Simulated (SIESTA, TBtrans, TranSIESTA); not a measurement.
# Transport through 11 atomic layers of GaP(001), P-terminated, between Al(100) leads (relaxed at zero bias, lead layers held), part 3 of 4

Which level of theory is enough for the transmission of 11 atomic layers of GaP(001), P-terminated, between Al(100) leads (relaxed at zero bias, lead layers held)? The current runs along the third cell vector; the first and last atoms are layers of the leads.

SIESTA 5.4.2, TranSIESTA 5.4.2 and TBtrans 5.4.2; PBE, numerical atomic orbitals (DZP), PseudoDojo norm-conserving files converted to PSML; other levels are named step by step (the session's first sound run).

So far. Step 3 (Bulk run of the lead): SIESTA lists orbital radii in bohr. The longest on the lead's atoms, 7.97 bohr, is 4.22 Å, so two such orbitals overlap up to 8.43 Å; the nearest atoms of layers two apart are 10.30 Å apart. The projectors of the pseudopotentials let the Hamiltonian reach a little farther than the overlap. Step 4 (The junction at zero bias): The open region is not held to a fixed charge; it ends 0.014 electron under neutrality, which is small.

## 5. Transmission at zero bias

This step: PBE, numerical atomic orbitals (DZP), PseudoDojo norm-conserving files converted to PSML; open system by non-equilibrium Green functions (TBtrans 5.4.2).

With the Hamiltonian fixed, the transmission follows on an energy grid along the real axis; no further self-consistency is needed.

TBT.fdf

```
TS.Voltage 0 eV
%block TBT.k
  12 0 0 0.0
  0 12 0 0.0
  0 0 1 0.0
%endblock TBT.k
%block TBT.Contour.line
  from -0.62 eV to 0.62 eV
  delta 0.04 eV
  method mid-rule
%endblock TBT.Contour.line
TBT.T.Bulk true
TBT.DOS.Gf true
TBT.T.Eig 0
TBT.Elecs.Eta 0.0001 eV
%include DEV.fdf
```

Run with:

```bash
$ OMP_NUM_THREADS=1 mpirun -n 4 tbtrans TBT.fdf > dzp.tbt0.out
```

Log:

```text
[set-up: chosen lines alone; mixer, timer, moment and ruler lines and repeats of a warning are left out throughout]
                           *  WELCOME TO TBtrans  *
reinit: Reading from file TBT.fdf
reinit: System Label: DEV
tbt: Number of transport k-points = 74
tbt: Electronic temperature (reference)             =  300.0000 K
tbt: No applied bias
tbt:           >> Electrodes <<
tbt: >> Left
tbt:   Chemical shift                               =    0.000000 eV
tbt:   Electronic temperature                       =  300.000000 K
tbt:   Electrode self-energy imaginary Eta          =  0.1000E-03 eV
tbt: >> Right
tbt:   Chemical shift                               =    0.000000 eV
tbt:   Electronic temperature                       =  300.000000 K
tbt:   Electrode self-energy imaginary Eta          =  0.1000E-03 eV
ts:              >> TBtrans contour <<
 Left principal cell is perfect!
 Right principal cell is perfect!
Region (21): [A]-device
  [ 9 -- 29 ]
  [ 1 -- 8 ]
  [ 9 -- 14 ]
  [ 30 -- 37 ]
  [ 23 -- 29 ]
Region (4): [TRI] device region
tbt: [memory] sum of electrode and sparse: 25.393 MB
tbt: Estimated file size of DEV.TBT.nc: 4.463 MB
[...]
Currents (ensure entire Fermi function window):
Left -> Right, V [V] / I [A]:  0.00000     V /  0.00000     A
Left -> Right, V [V] / P [W]:  0.00000     V /  0.00000     W
```

The job ended after 82 s (4 MPI ranks of Arm Neoverse V2, shared host; peak memory 0.27 GiB).

Numbers from this step:

```
transmission at the Fermi level : 0.01450
open channels of the lead       : 3.173
conductance                     : 0.01595 G₀
conductance per area            : 7.57e12 S/m²
```

One spin. The transmission by energy, zero at the Fermi level:

energy (eV), transmission and a bar:
```
   -0.600     0.0117 #
   -0.560     0.0089 
   -0.520     0.0085 
   -0.480     0.0083 
   -0.440     0.0079 
   -0.400     0.0090 
   -0.360     0.0092 
   -0.320     0.0101 #
   -0.280     0.0101 #
   -0.240     0.0125 ##
   -0.200     0.0228 #####
   -0.160     0.0166 ###
   -0.120     0.0127 ##
   -0.080     0.0149 ##
   -0.040     0.0166 ###
    0.000     0.0145 ##
    0.040     0.0165 ###
    0.080     0.0201 ####
    0.120     0.0201 ####
    0.160     0.0181 ###
    0.200     0.0256 ######
    0.240     0.0253 ######
    0.280     0.0273 #######
    0.320     0.0496 ##############
    0.360     0.0503 ##############
    0.400     0.0493 ##############
    0.440     0.0519 ###############
    0.480     0.0728 ######################
    0.520     0.0810 #########################
    0.560     0.0903 ############################
    0.600     0.0972 ##############################
```

At the mean Fermi level; k in fractions of b1, b2. Transmission by k, the first 40 of 74 rows:

| k1 | k2 | weight | t |
| --- | --- | --- | --- |
| -0.4167 | 0 | 0.01389 | 0.008591 |
| -0.3333 | 0 | 0.01389 | 0.04696 |
| -0.25 | 0 | 0.01389 | 0.03919 |
| -0.1667 | 0 | 0.01389 | 0.02851 |
| -0.08333 | 0 | 0.01389 | 0.1049 |
| 0 | 0 | 0.006944 | 0.2724 |
| 0.5 | 0 | 0.006944 | 2.75e-7 |
| -0.4167 | 0.08333 | 0.01389 | 0.002693 |
| -0.3333 | 0.08333 | 0.01389 | 0.01589 |
| -0.25 | 0.08333 | 0.01389 | 0.001435 |
| -0.1667 | 0.08333 | 0.01389 | 0.002075 |
| -0.08333 | 0.08333 | 0.01389 | 0.02279 |
| 0 | 0.08333 | 0.01389 | 0.1153 |
| 0.08333 | 0.08333 | 0.01389 | 0.02279 |
| 0.1667 | 0.08333 | 0.01389 | 0.002075 |
| 0.25 | 0.08333 | 0.01389 | 0.001435 |
| 0.3333 | 0.08333 | 0.01389 | 0.01589 |
| 0.4167 | 0.08333 | 0.01389 | 0.002693 |
| 0.5 | 0.08333 | 0.01389 | 0.003549 |
| -0.4167 | 0.1667 | 0.01389 | 6.85e-4 |
| -0.3333 | 0.1667 | 0.01389 | 9.24e-4 |
| -0.25 | 0.1667 | 0.01389 | 0.00286 |
| -0.1667 | 0.1667 | 0.01389 | 0.003961 |
| -0.08333 | 0.1667 | 0.01389 | 0.002223 |
| 0 | 0.1667 | 0.01389 | 0.03171 |
| 0.08333 | 0.1667 | 0.01389 | 0.002223 |
| 0.1667 | 0.1667 | 0.01389 | 0.003961 |
| 0.25 | 0.1667 | 0.01389 | 0.00286 |
| 0.3333 | 0.1667 | 0.01389 | 9.24e-4 |
| 0.4167 | 0.1667 | 0.01389 | 6.85e-4 |
| 0.5 | 0.1667 | 0.01389 | 6.19e-4 |
| -0.4167 | 0.25 | 0.01389 | 0.004592 |
| -0.3333 | 0.25 | 0.01389 | 0.0128 |
| -0.25 | 0.25 | 0.01389 | 0.007566 |
| -0.1667 | 0.25 | 0.01389 | 0.002668 |
| -0.08333 | 0.25 | 0.01389 | 0.001794 |
| 0 | 0.25 | 0.01389 | 0.04519 |
| 0.08333 | 0.25 | 0.01389 | 0.001794 |
| 0.1667 | 0.25 | 0.01389 | 0.002668 |
| 0.25 | 0.25 | 0.01389 | 0.007566 |

Mulliken DOS an atom, one spin over height of the atomic layer and energy from the Fermi level.

Values in states/eV, 22 rows by 16 columns, each cell a mean:
```
0.172 0.231 0.180 0.157 0.095 0.090 0.069 0.071 0.069 0.090 0.096 0.158 0.178 0.220 0.184 0.169
0.202 0.289 0.209 0.196 0.129 0.091 0.067 0.069 0.066 0.082 0.090 0.153 0.175 0.224 0.188 0.172
0.187 0.254 0.186 0.156 0.093 0.074 0.059 0.060 0.068 0.095 0.127 0.215 0.233 0.296 0.254 0.223
0.164 0.212 0.160 0.128 0.071 0.056 0.046 0.048 0.046 0.056 0.071 0.127 0.161 0.209 0.175 0.155
0.185 0.229 0.175 0.144 0.091 0.062 0.052 0.051 0.050 0.057 0.076 0.127 0.156 0.205 0.177 0.158
0.191 0.236 0.180 0.143 0.085 0.053 0.047 0.046 0.047 0.066 0.139 0.179 0.198 0.276 0.222 0.186
0.162 0.195 0.141 0.112 0.066 0.039 0.034 0.031 0.033 0.039 0.066 0.111 0.141 0.190 0.169 0.153
0.171 0.195 0.144 0.110 0.064 0.037 0.032 0.028 0.031 0.037 0.064 0.108 0.140 0.187 0.174 0.162
0.168 0.188 0.129 0.097 0.057 0.031 0.026 0.022 0.027 0.033 0.063 0.108 0.145 0.189 0.189 0.180
0.185 0.205 0.141 0.106 0.065 0.033 0.028 0.021 0.027 0.032 0.061 0.102 0.139 0.194 0.190 0.182
0.177 0.202 0.135 0.102 0.071 0.028 0.021 0.016 0.023 0.024 0.052 0.101 0.142 0.196 0.194 0.186
0.186 0.278 0.296 0.219 0.073 0.024 0.035 0.040 0.029 0.038 0.123 0.197 0.234 0.273 0.227 0.209
0.166 0.201 0.148 0.102 0.049 0.020 0.020 0.014 0.019 0.021 0.054 0.098 0.142 0.198 0.191 0.182
0.162 0.208 0.169 0.118 0.049 0.017 0.019 0.012 0.020 0.017 0.052 0.137 0.190 0.222 0.191 0.176
0.161 0.197 0.151 0.102 0.052 0.020 0.020 0.012 0.021 0.019 0.052 0.109 0.159 0.202 0.187 0.168
0.150 0.182 0.126 0.080 0.045 0.018 0.017 0.009 0.017 0.018 0.046 0.082 0.128 0.181 0.170 0.152
0.147 0.177 0.123 0.078 0.044 0.017 0.016 0.008 0.016 0.017 0.044 0.078 0.123 0.175 0.162 0.145
0.151 0.176 0.122 0.077 0.043 0.016 0.016 0.008 0.017 0.017 0.047 0.080 0.126 0.173 0.167 0.148
0.156 0.178 0.123 0.077 0.043 0.016 0.017 0.008 0.019 0.018 0.050 0.085 0.133 0.179 0.181 0.161
0.156 0.178 0.124 0.077 0.043 0.015 0.015 0.007 0.015 0.015 0.043 0.076 0.123 0.175 0.171 0.144
0.160 0.179 0.124 0.075 0.043 0.014 0.015 0.007 0.015 0.014 0.042 0.073 0.121 0.173 0.170 0.141
0.177 0.195 0.135 0.080 0.044 0.014 0.016 0.007 0.016 0.014 0.042 0.074 0.125 0.178 0.180 0.149
```
Columns: height of the atomic layer (Å) from 8.98 to 31.0 (not evenly spaced); rows upwards: energy from the Fermi level (eV) from -0.6 to 0.6.

One spin. Open channels of the lead against energy, zero at the Fermi level:

energy (eV), open channels of the lead and a bar from the least value:
```
   -0.600       3.06 ###
   -0.560       3.01 
   -0.520       3.01 
   -0.480       3.01 
   -0.440       3.01 
   -0.400       3.06 ###
   -0.360       3.12 #####
   -0.320       3.14 ######
   -0.280       3.14 ######
   -0.240       3.20 #########
   -0.200       3.26 ###########
   -0.160       3.26 ###########
   -0.120       3.26 ###########
   -0.080       3.31 ##############
   -0.040       3.31 ##############
    0.000       3.17 ########
    0.040       3.23 ##########
    0.080       3.23 ##########
    0.120       3.17 ########
    0.160       3.13 ######
    0.200       3.13 ######
    0.240       3.13 ######
    0.280       3.19 ########
    0.320       3.35 ################
    0.360       3.35 ################
    0.400       3.35 ################
    0.440       3.30 #############
    0.480       3.33 ###############
    0.520       3.55 #########################
    0.560       3.55 #########################
    0.600       3.66 ##############################
```

One spin; device region. Table of density of states, device by energy, zero at the Fermi level; read off at these points:

| energy (eV) | density of states, device (states/eV) |
| --- | --- |
| -0.600 | 2.38 |
| -0.560 | 2.20 |
| -0.520 | 2.18 |
| -0.480 | 2.19 |
| -0.440 | 2.24 |
| -0.400 | 2.37 |
| -0.360 | 2.14 |
| -0.320 | 2.18 |
| -0.280 | 2.17 |
| -0.240 | 2.31 |
| -0.200 | 2.47 |
| -0.160 | 2.94 |
| -0.120 | 2.49 |
| -0.080 | 2.43 |
| -0.040 | 4.32 |
| 0.000 | 2.45 |
| 0.040 | 2.73 |
| 0.080 | 2.72 |
| 0.120 | 2.47 |
| 0.160 | 2.65 |
| 0.200 | 2.57 |
| 0.240 | 2.46 |
| 0.280 | 2.69 |
| 0.320 | 3.75 |
| 0.360 | 2.99 |
| 0.400 | 2.75 |
| 0.440 | 2.83 |
| 0.480 | 4.04 |
| 0.520 | 3.65 |
| 0.560 | 3.23 |
| 0.600 | 3.19 |

The conductance is 0.0160 G0. That is a thermal mean; T at the Fermi level itself gives 0.0145 G0, and T(E) is not smooth near it. By hand: With G0 = 2e²/h = 77.48 µS, G = 0.0160 × 77.48 µS = 1.24 µS, a resistance of 809 kΩ a cell. Per area that is a resistance of 0.132 Ω µm². The largest transmission lies at normal incidence, 0.27.

## 6. The junction at zero bias, case periodic cell

This step: PBE, numerical atomic orbitals (DZP), PseudoDojo norm-conserving files converted to PSML; periodic run of the junction (SIESTA 5.4.2).

Changed here: periodic cell. A periodic run needs no contour and no self-energies in its cycle; at zero bias it agrees with the open one where the leads screen well.

DEV.fdf

```
SystemLabel DEV
NumberOfAtoms 37
NumberOfSpecies 3
%block ChemicalSpeciesLabel
  1 13 Al
  2 15 P
  3 31 Ga
%endblock ChemicalSpeciesLabel
LatticeConstant 1.0 Ang
%block LatticeVectors
  4.040000 0.000000 0.000000
  0.000000 4.040000 0.000000
  0.000000 0.000000 39.997954
%endblock LatticeVectors
AtomicCoordinatesFormat Ang
%block AtomicCoordinatesAndAtomicSpecies
  0.000000 0.000000 1.010000 1
  2.020000 2.020000 1.010000 1
  2.020000 0.000000 3.030000 1
  0.000000 2.020000 3.030000 1
  0.000000 0.000000 5.050000 1
  2.020000 2.020000 5.050000 1
  2.020000 0.000000 7.070000 1
  0.000000 2.020000 7.070000 1
  -0.000000 0.000000 8.914261 1
  2.020000 2.020000 9.038643 1
  2.020000 0.000000 10.812005 1
  -0.000000 2.020000 10.978195 1
  -0.000000 0.000000 12.475696 2
  2.020000 -0.000000 13.856612 3
  2.020002 2.020000 15.128993 2
  0.000009 2.020000 16.420241 3
  0.000000 0.000000 17.705553 2
  2.020000 0.000000 18.988736 3
  2.020000 2.020000 20.272406 2
  -0.000000 2.020000 21.557609 3
  -0.000000 0.000000 22.849570 2
  2.020000 -0.000000 24.122881 3
  2.020000 2.020000 25.506970 2
  2.020000 -0.000000 27.171450 1
  0.000000 2.020000 27.004243 1
  0.000000 0.000000 28.951788 1
  2.020000 2.020000 29.082556 1
  2.020000 0.000000 30.956140 1
  0.000000 2.020000 30.972472 1
  0.000000 0.000000 32.927954 1
  2.020000 2.020000 32.927954 1
  2.020000 0.000000 34.947954 1
  0.000000 2.020000 34.947954 1
  0.000000 0.000000 36.967954 1
  2.020000 2.020000 36.967954 1
  2.020000 0.000000 38.987954 1
  0.000000 2.020000 38.987954 1
%endblock AtomicCoordinatesAndAtomicSpecies
XC.Functional GGA
XC.Authors PBE
PAO.BasisSize DZP
PAO.EnergyShift 0.01 Ry
PAO.SplitNorm 0.15
Mesh.Cutoff 250 Ry
ElectronicTemperature 300 K
Spin non-polarized
MaxSCFIterations 200
SCF.MustConverge true
SCF.DM.Tolerance 0.0001
SCF.H.Tolerance 0.001 eV
SCF.Mixer.Method Pulay
SCF.Mixer.Weight 0.05
SCF.Mixer.History 10
WriteMullikenPop 1
%block kgrid.MonkhorstPack
  6 0 0 0.0
  0 6 0 0.0
  0 0 2 0.0
%endblock kgrid.MonkhorstPack
%block TS.Elecs
  Left
  Right
%endblock TS.Elecs
%block TS.Elec.Left
  HS ELEC.TSHS
  DM-init bulk
  chemical-potential Left
  semi-inf-direction -A3
  electrode-position 1
  bulk true
  Eta 0.0001 eV
  Out-of-core true
  tbt.Out-of-core false
%endblock TS.Elec.Left
%block TS.Elec.Right
  HS ELEC.TSHS
  DM-init bulk
  chemical-potential Right
  semi-inf-direction +A3
  electrode-position end -1
  bulk true
  Eta 0.0001 eV
  Out-of-core true
  tbt.Out-of-core false
%endblock TS.Elec.Right
%block TS.ChemPots
  Left
  Right
%endblock TS.ChemPots
%block TS.ChemPot.Left
  mu V/2
  contour.eq
    begin
      C-Left
      T-Left
    end
%endblock TS.ChemPot.Left
%block TS.Contour.C-Left
  part circle
  from -40.0 eV + V/2 to -10 kT + V/2
  points 25
  method g-legendre
%endblock TS.Contour.C-Left
%block TS.Contour.T-Left
  part tail
  from prev to inf
  points 10
  method g-fermi
%endblock TS.Contour.T-Left
%block TS.ChemPot.Right
  mu -V/2
  contour.eq
    begin
      C-Right
      T-Right
    end
%endblock TS.ChemPot.Right
%block TS.Contour.C-Right
  part circle
  from -40.0 eV - V/2 to -10 kT - V/2
  points 25
  method g-legendre
%endblock TS.Contour.C-Right
%block TS.Contour.T-Right
  part tail
  from prev to inf
  points 10
  method g-fermi
%endblock TS.Contour.T-Right
TS.Elecs.Neglect.Principal true
TS.Contours.Eq.Pole 2.5 eV
%block TS.Contours.nEq
  neq
%endblock TS.Contours.nEq
%block TS.Contour.nEq.neq
  part line
  from -|V|/2 - 5 kT to |V|/2 + 5 kT
  delta 0.02 eV
  method mid-rule
%endblock TS.Contour.nEq.neq
Diag.ParallelOverK true
SaveElectrostaticPotential true
DM.UseSaveDM true
SolutionMethod diagon
TS.HS.Save true
```

Run with:

```bash
$ OMP_NUM_THREADS=1 mpirun -n 4 siesta DEV.fdf > periodic.scf0.out
```

Log:

```text
[...]
initatomlists: Number of atoms, orbitals, and projectors:     37   506   666
siesta: k-grid: Number of k-points = 46
Attempting to read DM from file... Failed...
InitMesh: MESH = 40 x 40 x 384 = 614400
[...]
iscf     Eharris(eV)        E_KS(eV)     FreeEng(eV)     dDmax    Ef(eV) dHmax(eV)
[...]
scf:   22   -13169.940415   -13169.940414   -13169.962374  0.000053 -4.233068  0.003256
   scf:   23   -13169.940418   -13169.940416   -13169.962376  0.000126 -4.232980  0.001971
   scf:   24   -13169.940417   -13169.940417   -13169.962377  0.000065 -4.232957  0.001151
   scf:   25   -13169.940417   -13169.940417   -13169.962377  0.000035 -4.232941  0.000816
[...]
SCF Convergence by DM+H criterion
max |DM_out - DM_in|         :     0.0000350810
max |H_out - H_in|      (eV) :     0.0008158457
SCF cycle converged after 25 iterations
siesta:         Total =  -13169.940417
siesta:         Fermi =      -4.232941
Job completed
```

Run time: 3.9 min. Hardware: 4 MPI ranks; peak memory 1.8 GiB.

Counted from each run's Fermi level, the end layer's on-site energies lie 0.054 eV from those of the bulk electrode, a step that scatters a little.

## 7. T(E) at 0 V, case periodic cell

This step: PBE, numerical atomic orbitals (DZP), PseudoDojo norm-conserving files converted to PSML; Hamiltonian of the periodic cell between leads' self-energies (TBtrans 5.4.2).

Edit TBT.fdf of step 5 so:

```diff
@@ -1,2 +1,3 @@
 TS.Voltage 0 eV
+TBT.HS DEV.TSHS
 %block TBT.k
```

Run with:

```bash
$ OMP_NUM_THREADS=1 mpirun -n 4 tbtrans TBT.fdf > periodic.tbt0.out
```

Log:

```text
[set-up: chosen lines alone; mixer, timer, moment and ruler lines and repeats of a warning are left out throughout]
                           *  WELCOME TO TBtrans  *
reinit: Reading from file TBT.fdf
reinit: System Label: DEV
tbt: Number of transport k-points = 74
tbt: Electronic temperature (reference)             =  300.0000 K
tbt: No applied bias
tbt:           >> Electrodes <<
tbt: >> Left
tbt:   Chemical shift                               =    0.000000 eV
tbt:   Electronic temperature                       =  300.000000 K
[...]
tbt:   Electronic temperature                       =  300.000000 K
tbt:   Electrode self-energy imaginary Eta          =  0.1000E-03 eV
ts:              >> TBtrans contour <<
 Left principal cell is perfect!
 Right principal cell is perfect!
Region (21): [A]-device
  [ 9 -- 29 ]
  [ 1 -- 8 ]
  [ 9 -- 14 ]
  [ 30 -- 37 ]
  [ 23 -- 29 ]
Region (4): [TRI] device region
tbt: [memory] sum of electrode and sparse: 25.393 MB
tbt: Estimated file size of DEV.TBT.nc: 4.463 MB
[...]
Currents (ensure entire Fermi function window):
Left -> Right, V [V] / I [A]:  0.00000     V /  0.00000     A
Left -> Right, V [V] / P [W]:  0.00000     V /  0.00000     W
```

The job ended after 82 s (4 MPI ranks; peak memory 0.27 GiB).

One spin. The transmission by energy, zero at the Fermi level:

| energy (eV) | transmission |
| --- | --- |
| -0.600 | 0.00940 |
| -0.560 | 0.00783 |
| -0.520 | 0.00925 |
| -0.480 | 0.00767 |
| -0.440 | 0.00748 |
| -0.400 | 0.00829 |
| -0.360 | 0.00875 |
| -0.320 | 0.00968 |
| -0.280 | 0.0102 |
| -0.240 | 0.0206 |
| -0.200 | 0.0162 |
| -0.160 | 0.0201 |
| -0.120 | 0.0123 |
| -0.080 | 0.0134 |
| -0.040 | 0.0138 |
| 0.000 | 0.0166 |
| 0.040 | 0.0164 |
| 0.080 | 0.0184 |
| 0.120 | 0.0217 |
| 0.160 | 0.0315 |
| 0.200 | 0.0249 |
| 0.240 | 0.0246 |
| 0.280 | 0.0300 |
| 0.320 | 0.0463 |
| 0.360 | 0.0498 |
| 0.400 | 0.0528 |
| 0.440 | 0.0596 |
| 0.480 | 0.0763 |
| 0.520 | 0.0834 |
| 0.560 | 0.0899 |
| 0.600 | 0.101 |

The conductance is 0.0159 G0, within 0.5 % of that of the case PBE, DZP. Per area that is a resistance of 0.133 Ω µm².

## 8. The junction at zero bias, case basis SZP, periodic cell

This step: PBE, numerical atomic orbitals (SZP), PseudoDojo norm-conserving files converted to PSML; periodic run of the junction (SIESTA 5.4.2).

Changed here: basis SZP, periodic cell. A smaller basis is cheaper as a rule and a larger one more complete; the conductance shows what that is worth. The electrode was run again at this level first.

Edit DEV.fdf of step 6 so:

```diff
@@ -56,3 +56,3 @@
 XC.Authors PBE
-PAO.BasisSize DZP
+PAO.BasisSize SZP
 PAO.EnergyShift 0.01 Ry
```

Run with:

```bash
$ OMP_NUM_THREADS=1 mpirun -n 4 siesta DEV.fdf > szp.scf0.out
```

Log:

```text
[...]
initatomlists: Number of atoms, orbitals, and projectors:     37   358   666
siesta: k-grid: Number of k-points = 46
Attempting to read DM from file... Failed...
InitMesh: MESH = 40 x 40 x 384 = 614400
[...]
iscf     Eharris(eV)        E_KS(eV)     FreeEng(eV)     dDmax    Ef(eV) dHmax(eV)
[...]
scf:   20   -13160.127665   -13160.127661   -13160.149667  0.000073 -4.242759  0.002595
   scf:   21   -13160.127668   -13160.127665   -13160.149672  0.000137 -4.242815  0.002195
   scf:   22   -13160.127670   -13160.127668   -13160.149675  0.000115 -4.242790  0.001118
   scf:   23   -13160.127669   -13160.127668   -13160.149676  0.000075 -4.242746  0.000928
[...]
SCF Convergence by DM+H criterion
max |DM_out - DM_in|         :     0.0000749109
max |H_out - H_in|      (eV) :     0.0009281119
SCF cycle converged after 23 iterations
siesta:         Total =  -13160.127668
siesta:         Fermi =      -4.242746
Job completed
```

It took 2 min on 4 MPI ranks; peak memory 1.5 GiB.

Counted from each run's Fermi level, the end layer's on-site energies lie 0.053 eV from those of the bulk electrode, a step that scatters a little. The largest force on an atom between the electrode layers is 0.34 eV/Å.

## 9. Transmission at zero bias, case basis SZP, periodic cell

This step: PBE, numerical atomic orbitals (SZP), PseudoDojo norm-conserving files converted to PSML; Hamiltonian of the periodic cell between leads' self-energies (TBtrans 5.4.2).

TBT.fdf is that of step 7.

Run with:

```bash
$ OMP_NUM_THREADS=1 mpirun -n 4 tbtrans TBT.fdf > szp.tbt0.out
```

Log:

```text
[set-up: chosen lines alone; mixer, timer, moment and ruler lines and repeats of a warning are left out throughout]
                           *  WELCOME TO TBtrans  *
reinit: Reading from file TBT.fdf
reinit: System Label: DEV
tbt: Number of transport k-points = 74
tbt: Electronic temperature (reference)             =  300.0000 K
tbt: No applied bias
tbt:           >> Electrodes <<
tbt: >> Left
tbt:   Chemical shift                               =    0.000000 eV
tbt:   Electronic temperature                       =  300.000000 K
[...]
tbt:   Electronic temperature                       =  300.000000 K
tbt:   Electrode self-energy imaginary Eta          =  0.1000E-03 eV
ts:              >> TBtrans contour <<
 Left principal cell is perfect!
 Right principal cell is perfect!
Region (21): [A]-device
  [ 9 -- 29 ]
  [ 1 -- 8 ]
  [ 9 -- 14 ]
  [ 30 -- 37 ]
  [ 23 -- 29 ]
Region (4): [TRI] device region
tbt: [memory] sum of electrode and sparse: 15.417 MB
tbt: Estimated file size of DEV.TBT.nc: 3.167 MB
[...]
Currents (ensure entire Fermi function window):
Left -> Right, V [V] / I [A]:  0.00000     V /  0.00000     A
Left -> Right, V [V] / P [W]:  0.00000     V /  0.00000     W
```

Wall time 31 s (4 MPI ranks); peak memory 0.26 GiB.

One spin. Transmission against energy, zero at the Fermi level:

energy (eV), transmission and a bar:
```
   -0.600     0.0101 ##
   -0.560     0.0072 
   -0.480     0.0070 
   -0.440     0.0063 
   -0.360     0.0060 
   -0.320     0.0073 
   -0.240     0.0098 #
   -0.200     0.0222 ######
   -0.160     0.0113 ##
   -0.080     0.0111 ##
   -0.040     0.0120 ##
    0.000     0.0125 ##
    0.040     0.0131 ###
    0.080     0.0164 ####
    0.160     0.0253 #######
    0.200     0.0202 #####
    0.240     0.0224 ######
    0.320     0.0300 #########
    0.360     0.0384 ############
    0.440     0.0511 #################
    0.480     0.0738 ##########################
    0.560     0.0758 ###########################
    0.600     0.0840 ##############################
```

The conductance is 0.0128 G0, 20 % under that of the case PBE, DZP. The thermopower is negative, since T(E) rises through the Fermi level. Per area that is a resistance of 0.165 Ω µm².

(Continued in part 4 of 4.)

[Logs are printed without paths, hosts, clocks, repeated set-up lines and the standing remarks that a program may print on its own settings, such as how far it seeks lower states.]

[Hosts, paths, dates, database ids (printed as entryN), source tags and the programs' standing remarks are cut or masked in the printed files.]

[The hand estimate by Mott's formula is printed only where it lies within 25 % of the full integral.]
